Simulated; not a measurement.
## LiF (001) on Au(100): work function and capacitance

How does LiF (001) on Au(100) act as a gate dielectric or work-function layer?

Program: an electronic-structure code. Level of theory: plane-wave DFT, LDA, built-in PAW, in the first sound run; inputs show where later runs differ. Results are calculated unless marked as measured.

Report form: the programs' logs are mostly left out.

## 1. The starting structure

The cell holds 4 atoms: 4 Au. Cell: a = 2.850 Å, b = 2.850 Å, c = 24.181 Å, α = 90.0°, β = 90.0°, γ = 90.0°. Vacuum lies along c.

## 2. The bare metal

The metal alone, strained to the film's lattice, gives the work function from which the change is counted. The dipole correction removes the false field that a one-sided slab makes across the periodic vacuum, so each face gets a flat vacuum level of its own.

input.yaml

```yaml
crystal:
  lattice:
    - [2.84964033, 0.0, 0.0]
    - [0.0, 2.84964033, 0.0]
    - [0.0, 0.0, 24.1806694199]
  atoms:
    - { symbol: Au, position: [0.5, 0.5, 0.3721981325] }
    - { symbol: Au, position: [0.0, 0.0, 0.4573993775] }
    - { symbol: Au, position: [0.5, 0.5, 0.5426006225] }
    - { symbol: Au, position: [0.0, 0.0, 0.6278018675] }
kpoints:
  mp_grid: { grid: [12, 12, 1] }
hamiltonian:
  xc: lda
scf:
  occupations: { method: fermi_dirac, width: 0.1 }
  convergence: { dr2_threshold: 1.0e-09 }
efield:
  axis: 3
  dipole_correction: true
  ramp_position: 0.97
  ramp_width: 0.06
relax:
  f_tol: 0.005
  max_steps: 90
  constraints: [{ sites: [0, 1] }]
output:
  write_potential: true
  write_density: true
  volumetric_format: npy
```

Run with:

```console
$ dft run input.yaml --threads 4 --pin off --max-ram 12288MiB --backend cpu --events-out ev --progress --plain --runs-dir out
```

It took 24 s on 4 threads of Arm Neoverse V1, shared host; peak memory 0.53 GiB.

Relaxation path:

| step | energy less that of the first step (eV) | largest force component (eV/Å) |
| --- | --- | --- |
| 1 | 0.0000 | 0.2412 |
| 2 | 0.0066 | 0.3694 |
| 3 | -0.0077 | 0.0228 |
| 4 | -0.0077 | 0.0006 |

Relaxation step 2 was tried and not accepted.

Forces are held to the 8 operations that the run works with; a distortion that breaks them can't arise in this run.

The atoms that moved most (Å):

```
atom     dx     dy      dz  length
 Au4  0.000  0.000  -0.074   0.074
 Au3  0.000  0.000  -0.021   0.021
```

This step gave:

| Quantity | Value |
| --- | --- |
| energy at zero smearing | -51458.4286 eV |
| work function, upper face | 5.489 eV |
| work function, lower face | 5.518 eV |
| dipole along the normal | 0.001293 e·Å |
| step between the vacuum levels | -0.02882 eV |

Running mean over 2.06 and then 2.015 Å of the planar mean; the ramp of the sawtooth is left out. Table of electron's electrostatic potential energy less the Fermi level by z:

z (Å), electron's electrostatic potential energy less the Fermi level (eV) and a bar from the least value:
```
        3       5.52 ##############################
        4       5.52 ##############################
        5       5.51 ##############################
        6       5.40 ##############################
        7       3.74 ##########################
        8      -1.72 ###############
        9      -6.96 ####
       10      -8.48 #
       11      -8.75 
       12      -8.89 
       13      -8.95 
       14      -8.88 
       15      -7.53 ###
       16      -2.45 #############
       17       3.28 #########################
       18       5.32 ##############################
       19       5.48 ##############################
       20       5.49 ##############################
       21       5.49 ##############################
```

The relaxation took 4 steps and lowered the energy by 0.0077 eV; the largest force on the free atoms ends at 6.4e-4 eV/Å.

The work function of the upper face is 5.49 eV.

## 3. Film on the metal, relaxed, 6 atoms, units 1

System of this step: 1 unit of LiF (001) on Au(100). The cell holds 6 atoms: 4 Au, 1 Li and 1 F. Cell: a = 2.850 Å, b = 2.850 Å, c = 26.207 Å, α = 90.0°, β = 90.0°, γ = 90.0°. Regions: metal, 4 atoms (4 Au); film, 2 atoms (1 Li and 1 F). Vacuum lies along c.

The structure is relaxed first, because levels and dipoles at a surface follow the positions of the outer atoms.

input.yaml, the sections that differ from step 2:

```yaml
crystal:
  lattice:
    - [2.84964033, 0.0, 0.0]
    - [0.0, 2.84964033, 0.0]
    - [0.0, 0.0, 26.2071694199]
  atoms:
    - { symbol: Au, position: [0.5, 0.5, 0.3434174769] }
    - { symbol: Au, position: [0.0, 0.0, 0.4220304361] }
    - { symbol: Au, position: [0.5, 0.5, 0.5006433953] }
    - { symbol: Au, position: [0.0, 0.0, 0.5792563545] }
    - { symbol: Li, position: [0.5, 0.5, 0.6565825231] }
    - { symbol: F, position: [0.0, 0.0, 0.6565825231] }
# kpoints, hamiltonian, scf, efield, relax, output: as in step 2
```

Wall time 45 s (4 threads); peak memory 0.62 GiB.

Step by step:

| step | energy less that of the first step (eV) | largest force component (eV/Å) |
| --- | --- | --- |
| 1 | 0.0000 | 4.5534 |
| 2 | -0.6251 | 1.4988 |
| 3 | -0.8016 | 0.4031 |
| 4 | -0.8514 | 0.1203 |
| 5 | -0.8624 | 0.0657 |
| 6 | -0.8635 | 0.0139 |
| 7 | -0.8636 | 0.0004 |

Forces are held to the 8 operations that the run works with; a distortion that breaks them can't arise in this run.

The atoms that moved most (Å):

```csv
atom,dx,dy,dz,length
F6,0.000,0.000,0.589,0.589
Li5,0.000,0.000,0.502,0.502
Au4,0.000,0.000,-0.070,0.070
Au3,0.000,0.000,-0.020,0.020
```

The relaxed structure:

```xyz
6
Lattice="2.8496 0.0000 0.0000 0.0000 2.8496 0.0000 0.0000 0.0000 26.2072" Properties=species:S:1:pos:R:3
Au    1.4248    1.4248    9.0000
Au    0.0000    0.0000   11.0602
Au    1.4248    1.4248   13.1000
Au    0.0000    0.0000   15.1108
Li    1.4248    1.4248   17.7092
F     0.0000    0.0000   17.7960
```

Numbers from this step:

| Quantity | Value |
| --- | --- |
| energy at zero smearing | -52456.7222 eV |
| work function, upper face | 4.448 eV |
| work function, lower face | 5.502 eV |
| dipole along the normal | 0.04729 e·Å |
| step between the vacuum levels | -1.054 eV |

Running mean over 2.06 and then 2.015 Å of the planar mean; the ramp of the sawtooth is left out. Electron's electrostatic potential energy less the Fermi level against z:

```csv
z (Å),electron's electrostatic potential energy less the Fermi level (eV)
3.5,5.50
4.0,5.50
4.5,5.50
5.0,5.50
5.5,5.47
6.0,5.38
6.5,4.98
7.0,3.72
7.5,1.34
8.0,-1.73
8.5,-4.74
9.0,-6.97
9.5,-8.11
10.0,-8.49
10.5,-8.64
11.0,-8.75
11.5,-8.84
12.0,-8.89
12.5,-8.91
13.0,-8.94
13.5,-8.96
14.0,-8.90
14.5,-8.65
15.0,-7.78
15.5,-6.05
16.0,-4.17
16.5,-2.72
17.0,-1.91
17.5,-1.78
18.0,-1.32
18.5,0.0413
19.0,1.68
19.5,3.21
20.0,4.14
20.5,4.40
21.0,4.44
21.5,4.45
22.0,4.45
22.5,4.45
23.0,4.45
```

The relaxation took 7 steps and lowered the energy by 0.86 eV; the largest force on the free atoms ends at 3.8e-4 eV/Å.

The work function is now 4.45 eV, -1.04 eV from the bare metal.

## 4. Atoms held, 6 atoms, units 1, field 0.1 V/Å

A sawtooth potential applies the field, turning back in the middle of the vacuum. With the dipole correction the typed value is the field outside the slab. The induced dipole is small, so the SCF threshold is tight.

input.yaml

```yaml
crystal:
  lattice:
    - [2.84964033, 0.0, 0.0]
    - [0.0, 2.84964033, 0.0]
    - [0.0, 0.0, 26.2071694199]
  atoms:
    - { symbol: Au, position: [0.5, 0.5, 0.3434174769] }
    - { symbol: Au, position: [0.0, 0.0, 0.4220304361] }
    - { symbol: Au, position: [0.5, 0.5, 0.4998622217] }
    - { symbol: Au, position: [0.0, 0.0, 0.5765889634] }
    - { symbol: Li, position: [0.5, 0.5, 0.6757400916] }
    - { symbol: F, position: [0.0, 0.0, 0.6790511975] }
kpoints:
  mp_grid: { grid: [12, 12, 1] }
hamiltonian:
  xc: lda
scf:
  occupations: { method: fermi_dirac, width: 0.1 }
  convergence: { dr2_threshold: 1.0e-10 }
efield:
  axis: 3
  dipole_correction: true
  ramp_position: 0.97
  ramp_width: 0.06
  amplitude: 0.1
output:
  write_potential: true
  write_density: true
  volumetric_format: npy
```

The job ended after 12 s (4 threads; peak memory 0.68 GiB; 47 s of CPU time).

This step gave:

```yaml
energy_at_zero_smearing: -52456.7293 eV
dipole_along_the_normal: 0.09373 e·Å
```

The dipole is 0.0937 e·Å.

## 5. Atoms held, 6 atoms, units 1, field -0.1 V/Å

input.yaml: that of step 4 with these lines changed.

```diff
@@ -24,3 +24,3 @@
   ramp_width: 0.06
-  amplitude: 0.1
+  amplitude: -0.1
 output:
```

Wall time 12 s (4 threads); peak memory 0.68 GiB.

This step gave:

| Item | Value |
| --- | --- |
| energy at zero smearing | -52456.7199 eV |
| dipole along the normal | 8.79e-4 e·Å |

The dipole is 8.8e-4 e·Å.

## 6. Response with the atoms held, 6 atoms, units 1

This step: plane-wave DFT, LDA, built-in PAW; a film on a metal in a field, atoms held.

The two fields give this film's response with the atoms held: the electronic part.

Numbers from this step:

* equivalent conductor thickness p/(ε₀AE): 10.35 Å
* distance between the outer atoms: 8.796 Å
* vacuum-equivalent thickness: -0.09370 Å
* film thickness: 2.685 Å

Local field over the applied field, running mean. From the potentials at -0.1 and 0.1 V/Å; running mean over 2.06 and then 2.015 Å. The local field over applied field by z:

z (Å), local field over applied field and a bar:
```
      4.5      0.996 ##############################
      5.0      0.989 ##############################
      5.5      0.970 #############################
      6.0      0.925 ############################
      6.5      0.838 #########################
      7.0      0.701 #####################
      7.5      0.526 ################
      8.0      0.339 ##########
      8.5      0.182 #####
      9.0      0.077 ##
      9.5      0.024 
     10.0      0.009 
     10.5      0.009 
     11.0      0.010 
     11.5      0.010 
     12.0      0.010 
     12.5      0.010 
     13.0      0.010 
     13.5      0.009 
     14.0      0.009 
     14.5      0.019 
     15.0      0.051 #
     15.5      0.107 ###
     16.0      0.177 #####
     16.5      0.246 #######
     17.0      0.303 #########
     17.5      0.364 ###########
     18.0      0.449 #############
     18.5      0.564 #################
     19.0      0.698 #####################
     19.5      0.822 #########################
     20.0      0.912 ###########################
     20.5      0.965 #############################
     21.0      0.988 ##############################
     21.5      0.996 ##############################
     22.0      0.999 ##############################
```

The induced electron density oscillates, so the rows of the table below give means over windows of 1 Å about each position, cut where the curve ends. Its maxima inside the range that stand out by 2 % of the span (Å: e/Å³ per V/Å): 7.9: 0.00410, 8.9: 3.6e-4, 10.5: 2.3e-4, 12.7: 5.0e-5, 14.7: 3.4e-4, 15.4: 5.0e-6, 17.2: 0.00164, 17.9: 2.9e-4. Its minima: 8.7: 1.7e-4, 9.8: -4.4e-4, 11.5: -1.2e-4, 13.1: -1.1e-4, 15.1: -5.5e-4, 16.0: -0.00312, 17.6: -8.1e-4, 18.5: -0.00362.

Electrons, planar mean, per unit field. Induced electron density against z; means over each step:

```
z (Å)  induced electron density (e/Å³ per V/Å)
    5                                   4.2e-5
    6                                   3.4e-4
    7                                  0.00185
    8                                  0.00321
    9                                   1.4e-4
   10                                  -1.7e-4
   11                                   6.7e-5
   12                                  -9.1e-6
   13                                  -4.7e-5
   14                                   9.7e-5
   15                                  -5.5e-5
   16                                 -0.00207
   17                                   6.7e-4
   18                                 -0.00136
   19                                 -0.00227
   20                                  -3.9e-4
   21                                  -4.2e-5
   22                                  -5.6e-6
```

By hand: between -0.1 and 0.1 V/Å the dipole changes by 0.09285 e·Å, a slope of 0.4643 e·Å²/V. A perfect conductor of thickness t has p = ε₀AEt, so t = 180.95 × 0.4643 / 8.120 = 10.35 Å (e/ε₀ = 180.95 V·Å, A in Å²).

From the metal's top layer to the film's top atom it is 2.7 Å, gap included. Seen from far outside, the potential is that of a bare conductor whose surface lies 0.09 Å over the top atom: the vacuum-equivalent thickness, -0.09 Å.

## 7. Relaxing in the field, 6 atoms, units 1, field 0.1 V/Å

This step: plane-wave DFT, LDA, built-in PAW.

Now the atoms may follow the field. A weak field makes forces of meV/Å to tens of meV/Å, so the force tolerance is set well below the usual one.

input.yaml: that of step 5 with these lines changed.

```diff
@@ -24,3 +24,7 @@
   ramp_width: 0.06
-  amplitude: -0.1
+  amplitude: 0.1
+relax:
+  f_tol: 0.001
+  max_steps: 60
+  constraints: [{ sites: [0, 1] }]
 output:
```

The job ended after 26 s (4 threads; peak memory 0.6 GiB).

The steps of the relaxation:

```
step  energy less that of the first step (eV)  largest force component (eV/Å)
   1                                   0.0000                          0.0486
   2                                  -0.0002                          0.0173
   3                                  -0.0002                          0.0015
   4                                  -0.0002                          0.0006
```

Forces are held to the 8 operations that the run works with; a distortion that breaks them can't arise in this run.

The relaxed structure:

```
Au Li F
1.0
     2.84964    0.00000    0.00000
     0.00000    2.84964    0.00000
     0.00000    0.00000   26.20717
Au Li F
4 1 1
Direct
  0.50000 0.50000 0.34342
  0.00000 0.00000 0.42203
  0.50000 0.50000 0.49986
  0.00000 0.00000 0.57658
  0.50000 0.50000 0.67585
  0.00000 0.00000 0.67878
```

This step gave:

```
energy at zero smearing : -52456.7295 eV
dipole along the normal : 0.09830 e·Å
```

The relaxation took 4 steps and lowered the energy by 2.3e-4 eV; the largest force on the free atoms ends at 5.6e-4 eV/Å.

The dipole is 0.0983 e·Å.

## 8. Relaxing in the field, 6 atoms, units 1, field -0.1 V/Å

The opposite sign, again from the field-free geometry; the difference of the two cancels what relaxes without a field.

input.yaml: that of step 7 with these lines changed.

```diff
@@ -24,3 +24,3 @@
   ramp_width: 0.06
-  amplitude: 0.1
+  amplitude: -0.1
 relax:
```

Run time: 26 s. Hardware: 4 threads; peak memory 0.61 GiB; 100 s of CPU time.

The steps of the relaxation:

| step | energy less that of the first step (eV) | largest force component (eV/Å) |
| --- | --- | --- |
| 1 | 0.0000 | 0.0490 |
| 2 | -0.0002 | 0.0170 |
| 3 | -0.0002 | 0.0016 |
| 4 | -0.0002 | 0.0005 |

Forces are held to the 8 operations that the run works with; a distortion that breaks them can't arise in this run.

The relaxed structure:

```xyz
6
Lattice="2.8496 0.0000 0.0000 0.0000 2.8496 0.0000 0.0000 0.0000 26.2072" Properties=species:S:1:pos:R:3
Au    1.4248    1.4248    9.0000
Au    0.0000    0.0000   11.0602
Au    1.4248    1.4248   13.0999
Au    0.0000    0.0000   15.1108
Li    1.4248    1.4248   17.7066
F     0.0000    0.0000   17.8034
```

Numbers from this step:

| Quantity | Value |
| --- | --- |
| energy at zero smearing | -52456.7201 eV |
| dipole along the normal | -0.003697 e·Å |

The relaxation took 4 steps and lowered the energy by 2.3e-4 eV; the largest force on the free atoms ends at 4.9e-4 eV/Å.

The dipole is -0.00370 e·Å.

## 9. Response with the atoms relaxed, 6 atoms, units 1

This step: plane-wave DFT, LDA, built-in PAW; a film on a metal in a field, atoms relaxed.

The two relaxed runs give the static response.

Numbers from this step:

```yaml
equivalent_conductor_thickness_p_eps_0ae: 11.36 Å
distance_between_the_outer_atoms: 8.803 Å
vacuum_equivalent_thickness: -1.108 Å
film_thickness: 2.693 Å
```

Local field over the applied field, running mean. From the potentials at -0.1 and 0.1 V/Å; running mean over 2.06 and then 2.015 Å. Table of local field over applied field by z:

| z (Å) | local field over applied field |
| --- | --- |
| 4.5 | 0.996 |
| 5.0 | 0.989 |
| 5.5 | 0.970 |
| 6.0 | 0.925 |
| 6.5 | 0.838 |
| 7.0 | 0.701 |
| 7.5 | 0.526 |
| 8.0 | 0.339 |
| 8.5 | 0.182 |
| 9.0 | 0.0768 |
| 9.5 | 0.0239 |
| 10.0 | 0.00904 |
| 10.5 | 0.0104 |
| 11.0 | 0.0121 |
| 11.5 | 0.0113 |
| 12.0 | 0.00812 |
| 12.5 | 0.00144 |
| 13.0 | -0.00358 |
| 13.5 | -0.00300 |
| 14.0 | 0.00193 |
| 14.5 | 0.0166 |
| 15.0 | 0.0372 |
| 15.5 | -0.0239 |
| 16.0 | -0.0353 |
| 16.5 | 0.0233 |
| 17.0 | 0.01000 |
| 17.5 | 0.169 |
| 18.0 | 0.298 |
| 18.5 | 0.312 |
| 19.0 | 0.509 |
| 19.5 | 0.650 |
| 20.0 | 0.773 |
| 20.5 | 0.936 |
| 21.0 | 0.986 |
| 21.5 | 0.996 |
| 22.0 | 0.999 |

From the metal's top layer to the film's top atom it is 2.7 Å, gap included. Seen from far outside, the potential is that of a bare conductor whose surface lies 1.11 Å over the top atom: the vacuum-equivalent thickness, -1.11 Å.

(Part 1 of 3 ends here.)

[Logs are printed without paths, hosts, clocks, repeated set-up lines and the standing remarks that a program may print on its own settings, such as how far it seeks lower states.]

[Hosts, paths, dates, database ids (printed as entryN), source tags and the programs' standing remarks are cut or masked in the printed files.]

[Maps of the electrostatic potential energy from the program leave out the sawtooth potential of an applied field or a dipole correction, so their vacuum need not be flat; planar profiles and work functions include it.]
